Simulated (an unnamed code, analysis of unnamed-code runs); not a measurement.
# A hop of H in Cs3Li2Cl5 (Imm2), charge +1

How high is the barrier when H changes place in Cs3Li2Cl5 (Imm2)? The case: H transfer from Cl to Cl, charge +1, in a cell of 90 host atoms with 1 H put in.

Method: plane-wave PAW DFT, PBEsol; relaxation of all atoms of a defect supercell at fixed charge in a uniform background, in the unnamed code.

## (1) Set-up

The cell holds 91 atoms: 27 Cs, 18 Li, 45 Cl and 1 H. Its edges and angles: a = 12.405 Å, b = 17.218 Å, c = 12.396 Å, α = 103.4°, β = 99.6°, γ = 90.0°. It derives from Cs3Li2Cl5 (space group Imm2). Nearest the centre at fractional (0.583, 0.684, 0.500): H91 at 0.50 Å, Li54 at 1.61 Å, Cl48 at 1.75 Å, Cl86 at 1.82 Å, Li75 at 2.34 Å, Li84 at 3.32 Å, Cs51 at 3.35 Å, Cl78 at 3.39 Å. The cell carries charge +1.

The cell's shortest repeat is 12.4 Å.

## (2) Relaxation of the start point, charge +1

A barrier is counted from a minimum, so both ends are relaxed first. Small random displacements break the symmetry of the ideal sites, so that the defect can distort if it gains by it. The charge of +1 is set by the electron count, and a uniform background keeps the cell neutral.

qp1_c90k1s.start/input.yaml

```yaml
crystal:
  lattice:
    - [-7.26279126, 0.0, 10.05668361]
    - [-13.9589921, 0.0, -10.08072273]
    - [3.53696389, -11.88058461, 0.00400652]
  atoms:
    - { symbol: Cs, position: [0.20698338, 0.11988882, 0.75368865] }
    - { symbol: Cs, position: [0.28908716, 0.2019926, 0.24631135] }
[... 9 atom lines left out ...]
    - { symbol: Cs, position: [0.28908716, 0.53532593, 0.24631135] }
[... 2 atom lines left out ...]
    - { symbol: Li, position: [0.00940893, 0.58236348, 0.56826282] }
[... 2 atom lines left out ...]
    - { symbol: Cl, position: [0.16135357, 0.60073356, 0.47991859] }
    - { symbol: Cl, position: [0.04185837, 0.62412401, 0.76298098] }
[... 1 atom line left out ...]
    - { symbol: Cs, position: [0.20698338, 0.78655548, 0.75368865] }
    - { symbol: Cs, position: [0.28908716, 0.86865927, 0.24631135] }
[... 1 atom line left out ...]
    - { symbol: Li, position: [0.15332132, 0.72627587, 0.43173718] }
    - { symbol: Li, position: [0.00940893, 0.91569681, 0.56826282] }
    - { symbol: Cl, position: [0.0013807, 0.77409403, 0.52008141] }
    - { symbol: Cl, position: [0.12086471, 0.70313035, 0.23701902] }
[... 13 atom lines left out ...]
    - { symbol: Cs, position: [0.54031671, 0.45322215, 0.75368865] }
    - { symbol: Cs, position: [0.62242049, 0.53532593, 0.24631135] }
    - { symbol: Cs, position: [0.58135508, 0.6618726, 0.0] }
    - { symbol: Li, position: [0.48665466, 0.39294254, 0.43173718] }
    - { symbol: Li, position: [0.34274226, 0.58236348, 0.56826282] }
    - { symbol: Cl, position: [0.33471404, 0.44076069, 0.52008141] }
    - { symbol: Cl, position: [0.45419805, 0.36979702, 0.23701902] }
    - { symbol: Cl, position: [0.4946869, 0.60073356, 0.47991859] }
    - { symbol: Cl, position: [0.3751917, 0.62412401, 0.76298098] }
    - { symbol: Cl, position: [0.41468577, 0.49565968, 0.0] }
    - { symbol: Cs, position: [0.54031671, 0.78655548, 0.75368865] }
    - { symbol: Cs, position: [0.62242049, 0.86865927, 0.24631135] }
[... 1 atom line left out ...]
    - { symbol: Li, position: [0.48665466, 0.72627587, 0.43173718] }
    - { symbol: Li, position: [0.34274226, 0.91569681, 0.56826282] }
    - { symbol: Cl, position: [0.33471404, 0.77409403, 0.52008141] }
    - { symbol: Cl, position: [0.45419805, 0.70313035, 0.23701902] }
    - { symbol: Cl, position: [0.4946869, 0.93406689, 0.47991859] }
    - { symbol: Cl, position: [0.3751917, 0.95745735, 0.76298098] }
[... 11 atom lines left out ...]
    - { symbol: Cs, position: [0.87365004, 0.45322215, 0.75368865] }
    - { symbol: Cs, position: [0.95575383, 0.53532593, 0.24631135] }
[... 1 atom line left out ...]
    - { symbol: Li, position: [0.81998799, 0.39294254, 0.43173718] }
    - { symbol: Li, position: [0.6760756, 0.58236348, 0.56826282] }
    - { symbol: Cl, position: [0.66804737, 0.44076069, 0.52008141] }
    - { symbol: Cl, position: [0.78753138, 0.36979702, 0.23701902] }
    - { symbol: Cl, position: [0.82802023, 0.60073356, 0.47991859] }
    - { symbol: Cl, position: [0.70852504, 0.62412401, 0.76298098] }
[... 1 atom line left out ...]
    - { symbol: Cs, position: [0.87365004, 0.78655548, 0.75368865] }
[... 2 atom lines left out ...]
    - { symbol: Li, position: [0.81998799, 0.72627587, 0.43173718] }
    - { symbol: Li, position: [0.6760756, 0.91569681, 0.56826282] }
    - { symbol: Cl, position: [0.66804737, 0.77409403, 0.52008141] }
    - { symbol: Cl, position: [0.78753138, 0.70313035, 0.23701902] }
    - { symbol: Cl, position: [0.82802023, 0.93406689, 0.47991859] }
    - { symbol: Cl, position: [0.70852504, 0.95745735, 0.76298098] }
    - { symbol: Cl, position: [0.7480191, 0.82899301, 0.0] }
    - { symbol: H, position: [0.558399, 0.660008, 0.494221] }
total_charge: 1
basis:
  ecutwfc: 420
  xc_grid: 2
hamiltonian:
  xc: pbesol
kpoints:
  mp_grid: { grid: [1, 1, 1], shift: [0.25, 0.25, 0.25] }
scf:
  occupations: { method: fixed }
  max_iter: 150
output:
  forces: true
relax:
  f_tol: 0.02
  max_steps: 70
  random_displacement: { amplitude: 0.03, seed: 9878 }
```

Launch:

```bash
> dft run input.yaml --threads 32 --pin off --max-ram 84787MiB --backend cuda --events-out ev --progress --plain --runs-dir out --max-vram 78GiB
```

Numbers of over 12 decimals in the logs are rounded to 6 here.

The log of the run:

```text
[... repeated set-up lines and file paths are left out, and long positions are rounded to six places ...]
The last accepted step is kept in <dir> (removed where the run ends without a failure and the disk answers)
Engine: dft, aarch64-unknown-linux-gnu
Pseudopotentials: kind: paw
Pseudopotential: Cs, paw, valence charge 9, recommended cutoff 420 eV (normal), Cs.paw
Pseudopotential: Li, paw, valence charge 3, recommended cutoff 420 eV (normal), Li.paw
Pseudopotential: Cl, paw, valence charge 7, recommended cutoff 420 eV (normal), Cl.paw
Pseudopotential: H, paw, valence charge 1, recommended cutoff 420 eV (normal), H.paw
Functional definition: PBEsol
  exchange = pbesol_x
  correlation = pbesol_c
[...]
Crystal: 91 atoms, lattice volume = 2537.638 Å³
Basis set: ecut = 420 eV, 49629 PW (Γ), exchange–correlation on 180×240×180 points (8 copies of the dense FFT grid, shifted against one another)
Bands: 397, of which v1, the nominal top of the filled ones, is band 306 counted from 1 (305 counted from 0)
Symmetry: 1 space group operations
k-points: 1
Non-local potential: Cs, projectors of the file, l = 0: 3, l = 1: 2, l = 2: 2, l = 3: 2
Non-local potential: Li, projectors of the file, l = 0: 3, l = 1: 2, l = 2: 1
Non-local potential: Cl, projectors of the file, l = 0: 2, l = 1: 2, l = 2: 2
Non-local potential: H, projectors of the file, l = 0: 2, l = 1: 1
PAW form: soft (Blöchl's): semilocal exchange-correlation on the pseudo side does not see the compensation charge
PAW frozen core: Cs, regenerated for the run's functional, and the local potential with it (the file was generated under x = pbe(κ = 0.804, μ = 0.219515), c = pbe(β = 0.066725))
PAW frozen core: Cl, regenerated for the run's functional, and the local potential with it (the file was generated under x = pbe(κ = 0.804, μ = 0.219515), c = pbe(β = 0.066725))
PAW one-centre angular grid: Cs, 194 points (default); XC on 64 Gauss nodes
PAW one-centre angular grid: Li, 110 points (default); XC on 64 Gauss nodes
PAW one-centre angular grid: Cl, 110 points (default); XC on 64 Gauss nodes
PAW one-centre angular grid: H, 110 points (default); XC on 64 Gauss nodes
Initial density: superposition of atomic densities (neutral atoms scaled as one to the charged cell's electrons: chi_scale 0, normalization atom), corrected by the library's trained network
Initial wavefunctions: pseudopotential atomic-orbital guess
[...]
Functional: x = pbesol(κ = 0.804, μ = 0.123457), c = pbesol(β = 0.046)
SCF iter   1: F=—  HF=-202396.958349 eV  |F-HF|=—  |Δ(HF+E_count)|=         —  Δρ=3.09e-3  dr2=4.63e-1  ethr=1.77e-3  ⟨swp⟩=11.0  Hψ=1672  notcnv=0  defer=90
preconditioner: auto → Resta (q_TF=auto, 2.153 Å⁻¹)  ε∞=2.9  [insulator: Δε(μ)=3.924 eV  Ē_g=12.103 eV  n_scr=434 (ndim 8)  ℏωp=16.8 eV  f_vac=0.002  ε∞_Penn≈2.9]
SCF iter   2: F=—  HF=-202396.827274 eV  |F-HF|=—  |Δ(HF+E_count)|=   1.31e-1  Δρ=1.31e-3  dr2=8.86e-2  ethr=7.56e-5  ⟨swp⟩=8.0  Hψ=678  notcnv=0  defer=90
[...]
SCF iter   6: F=-202396.802702 eV  HF=-202396.802702 eV  |F-HF|=2.95e-7  |Δ(HF+E_count)|=   3.54e-6  Δρ=5.87e-6  dr2=1.10e-6  ethr=1.63e-9  ⟨swp⟩=4.0  Hψ=1256  notcnv=0
SCF 1 converged in 6 iterations: F = -202396.802702 eV  dr2 = 1.10e-6
  greatest PAW one-centre occupation: 1.000 electrons in one spin orbital (limit 2), on the Li atom at site 53 (counted from 0), in its partial waves of l = 0
relax step   1: F+E_penalty+E_count = -202396.80270240 eV  Δ(F+E_penalty+E_count) = +0.000e0 eV  max|allowed force component| = 2.205e0 eV/Å  Δτ_max = 0.0000 Å  (6 SCF iters, dr2 threshold 1.00e-5 eV, accepted)
[... the SCF cycles and remarks between the steps are left out from here to the last step ...]
relax step   2: F+E_penalty+E_count = -202397.85228488 eV  Δ(F+E_penalty+E_count) = -1.050e0 eV  max|allowed force component| = 1.577e0 eV/Å  Δτ_max = 0.1946 Å  (5 SCF iters, dr2 threshold 1.00e-4 eV, accepted)
relax step   3: F+E_penalty+E_count = -202398.28738279 eV  Δ(F+E_penalty+E_count) = -4.351e-1 eV  max|allowed force component| = 5.884e-1 eV/Å  Δτ_max = 0.1947 Å  (5 SCF iters, dr2 threshold 1.00e-4 eV, accepted)
relax step   4: F+E_penalty+E_count = -202398.43629299 eV  Δ(F+E_penalty+E_count) = -1.489e-1 eV  max|allowed force component| = 1.859e-1 eV/Å  Δτ_max = 0.1934 Å  (5 SCF iters, dr2 threshold 4.82e-5 eV, accepted)
relax step   5: F+E_penalty+E_count = -202398.51665161 eV  Δ(F+E_penalty+E_count) = -8.036e-2 eV  max|allowed force component| = 2.197e-1 eV/Å  Δτ_max = 0.2000 Å  (6 SCF iters, dr2 threshold 3.45e-6 eV, accepted)
relax step   6: F+E_penalty+E_count = -202398.57110667 eV  Δ(F+E_penalty+E_count) = -5.446e-2 eV  max|allowed force component| = 2.586e-1 eV/Å  Δτ_max = 0.1946 Å  (5 SCF iters, dr2 threshold 4.82e-6 eV, accepted)
relax step   7: F+E_penalty+E_count = -202398.58981174 eV  Δ(F+E_penalty+E_count) = -1.871e-2 eV  max|allowed force component| = 1.423e-1 eV/Å  Δτ_max = 0.2000 Å  (5 SCF iters, dr2 threshold 6.69e-5 eV, accepted)
relax step   8: F+E_penalty+E_count = -202398.61222962 eV  Δ(F+E_penalty+E_count) = -2.242e-2 eV  max|allowed force component| = 1.464e-1 eV/Å  Δτ_max = 0.2000 Å  (5 SCF iters, dr2 threshold 6.14e-6 eV, accepted)
relax step   9: F+E_penalty+E_count = -202398.61662301 eV  Δ(F+E_penalty+E_count) = -4.393e-3 eV  max|allowed force component| = 9.000e-2 eV/Å  Δτ_max = 0.1967 Å  (5 SCF iters, dr2 threshold 6.50e-6 eV, accepted)
relax step  10: F+E_penalty+E_count = -202398.61672091 eV  Δ(F+E_penalty+E_count) = -9.790e-5 eV  max|allowed force component| = 1.238e-1 eV/Å  Δτ_max = 0.0748 Å  (5 SCF iters, dr2 threshold 3.06e-6 eV, accepted)
relax step  11: F+E_penalty+E_count = -202398.62460582 eV  Δ(F+E_penalty+E_count) = -7.885e-3 eV  max|allowed force component| = 5.101e-2 eV/Å  Δτ_max = 0.0767 Å  (5 SCF iters, dr2 threshold 5.79e-6 eV, accepted)
relax step  12: F+E_penalty+E_count = -202398.62562973 eV  Δ(F+E_penalty+E_count) = -1.024e-3 eV  max|allowed force component| = 1.520e-2 eV/Å  Δτ_max = 0.0187 Å  (5 SCF iters, dr2 threshold 4.41e-7 eV, accepted)
[...]
relax step  13: F+E_penalty+E_count = -202398.62562977 eV  Δ(F+E_penalty+E_count) = -3.405e-8 eV  max|allowed force component| = 1.529e-2 eV/Å  Δτ_max = 0.0000 Å  (2 SCF iters, accepted)
[...]
- { symbol: Li, position: [0.342732, 0.242726, 0.569470] }
    - { symbol: Cl, position: [0.334018, 0.100455, 0.524448] }
    - { symbol: Cl, position: [0.453033, 0.036606, 0.235927] }
    - { symbol: Cl, position: [0.494380, 0.258796, 0.479032] }
    - { symbol: Cl, position: [0.375630, 0.290607, 0.763191] }
    - { symbol: Cl, position: [0.414038, 0.163428, 0.001920] }
    - { symbol: Cs, position: [0.540747, 0.452492, 0.756409] }
    - { symbol: Cs, position: [0.625413, 0.534184, 0.241804] }
    - { symbol: Cs, position: [0.580723, 0.661330, -0.000301] }
    - { symbol: Li, position: [0.489140, 0.384700, 0.432243] }
    - { symbol: Li, position: [0.336152, 0.587237, 0.573228] }
    - { symbol: Cl, position: [0.341626, 0.446599, 0.515703] }
    - { symbol: Cl, position: [0.456988, 0.370615, 0.239881] }
    - { symbol: Cl, position: [0.516198, 0.603808, 0.490000] }
    - { symbol: Cl, position: [0.376004, 0.625490, 0.764446] }
    - { symbol: Cl, position: [0.415869, 0.496991, 0.002360] }
    - { symbol: Cs, position: [0.538868, 0.790973, 0.762109] }
    - { symbol: Cs, position: [0.621833, 0.870255, 0.232311] }
    - { symbol: Cs, position: [0.580394, 0.998096, -0.001612] }
    - { symbol: Li, position: [0.469984, 0.779513, 0.421306] }
    - { symbol: Li, position: [0.335357, 0.915235, 0.568333] }
    - { symbol: Cl, position: [0.334993, 0.770724, 0.526658] }
    - { symbol: Cl, position: [0.451497, 0.709137, 0.239125] }
    - { symbol: Cl, position: [0.488129, 0.922784, 0.465999] }
    - { symbol: Cl, position: [0.374153, 0.958571, 0.761262] }
    - { symbol: Cl, position: [0.412455, 0.830528, -0.002786] }
    - { symbol: Cs, position: [0.877353, 0.123991, 0.761751] }
    - { symbol: Cs, position: [0.956967, 0.201734, 0.247015] }
    - { symbol: Cs, position: [0.916247, 0.328787, 0.003487] }
    - { symbol: Li, position: [0.821594, 0.055263, 0.431426] }
    - { symbol: Li, position: [0.676032, 0.243825, 0.569969] }
    - { symbol: Cl, position: [0.665577, 0.094441, 0.527972] }
    - { symbol: Cl, position: [0.786583, 0.036374, 0.237854] }
    - { symbol: Cl, position: [0.827100, 0.258221, 0.479314] }
    - { symbol: Cl, position: [0.708573, 0.288695, 0.763397] }
    - { symbol: Cl, position: [0.748155, 0.162891, 0.001727] }
    - { symbol: Cs, position: [0.877795, 0.450187, 0.759070] }
    - { symbol: Cs, position: [0.957366, 0.533896, 0.245544] }
    - { symbol: Cs, position: [0.915335, 0.660575, -0.000340] }
    - { symbol: Li, position: [0.822701, 0.385524, 0.433008] }
    - { symbol: Li, position: [0.695858, 0.568489, 0.577291] }
    - { symbol: Cl, position: [0.670772, 0.431784, 0.523593] }
    - { symbol: Cl, position: [0.788500, 0.368661, 0.239502] }
    - { symbol: Cl, position: [0.828057, 0.599429, 0.478920] }
    - { symbol: Cl, position: [0.710406, 0.623023, 0.764959] }
    - { symbol: Cl, position: [0.748635, 0.494808, 0.000873] }
    - { symbol: Cs, position: [0.871938, 0.787718, 0.753830] }
    - { symbol: Cs, position: [0.952907, 0.867220, 0.240797] }
    - { symbol: Cs, position: [0.912954, 0.996149, -0.001041] }
    - { symbol: Li, position: [0.824021, 0.724013, 0.427736] }
    - { symbol: Li, position: [0.672724, 0.957026, 0.566823] }
    - { symbol: Cl, position: [0.652606, 0.761147, 0.513610] }
    - { symbol: Cl, position: [0.785412, 0.702799, 0.235714] }
    - { symbol: Cl, position: [0.821130, 0.924370, 0.471959] }
    - { symbol: Cl, position: [0.703841, 0.959391, 0.755474] }
    - { symbol: Cl, position: [0.746702, 0.829833, -0.003860] }
    - { symbol: H, position: [0.583056, 0.680511, 0.501291] }
```

Elapsed: 11 s, on 1 × NVIDIA GB200 with 32 threads of Arm Neoverse V2, shared host; peak memory 1.6 GiB; 46 s of CPU time.

The steps of the relaxation:

| step | energy less that of the first step (eV) | largest force component (eV/Å) |
| --- | --- | --- |
| 1 | 0.0000 | 2.2054 |
| 2 | -1.0496 | 1.5771 |
| 3 | -1.4847 | 0.5884 |
| 4 | -1.6336 | 0.1859 |
| 5 | -1.7140 | 0.2197 |
| 6 | -1.7684 | 0.2586 |
| 7 | -1.7871 | 0.1423 |
| 8 | -1.8095 | 0.1464 |
| 9 | -1.8139 | 0.0900 |
| 10 | -1.8140 | 0.1238 |
| 11 | -1.8219 | 0.0510 |
| 12 | -1.8229 | 0.0152 |
| 13 | -1.8229 | 0.0153 |

The atoms that moved most (Å, from the sites as typed, ahead of the random displacement):

| atom | dx | dy | dz | length |
| --- | --- | --- | --- | --- |
| Li54 | -0.660 | 0.124 | -0.703 | 0.972 |
| Li85 | -0.559 | 0.017 | -0.449 | 0.717 |
| H91 | -0.441 | -0.084 | 0.043 | 0.451 |
| Li75 | 0.081 | -0.107 | 0.340 | 0.366 |
| Cl86 | 0.269 | 0.077 | -0.023 | 0.281 |
| Cl48 | -0.165 | -0.119 | 0.187 | 0.276 |
| Cl66 | 0.226 | -0.093 | 0.108 | 0.267 |
| Cl58 | 0.155 | 0.166 | 0.049 | 0.232 |

Neighbours of H91 at the end:

| atom | distance (Å) |
| --- | --- |
| Cl48 | 1.526 |
| Cl86 | 1.598 |
| Li54 | 2.485 |
| Li75 | 2.640 |
| Cl78 | 3.371 |
| Li84 | 3.399 |
| Cl56 | 3.475 |
| Cs51 | 3.481 |
| Cl57 | 3.527 |

Among the atoms that came to bonding distance: Cl86–H91 1.60 Å (from 2.32).

This step gave:

| Property | Result |
| --- | --- |
| free energy | -202398.6256 eV |
| r.m.s. move of the farther half of the atoms | 0.07704 Å |
| largest move from the ideal geometry of this structure, a common shift of the far atoms taken out | 0.9956 Å |

The relaxation gained 1.823 eV and ended with a largest force component of 0.015 eV/Å.

[end of part 1 of 2]

[Logs are printed without paths, hosts, clocks, repeated set-up lines and the standing remarks that a program may print on its own settings, such as how far it seeks lower states.]

[Hosts, paths, dates, database ids (printed as entryN), source tags and the programs' standing remarks are cut or masked in the printed files.]
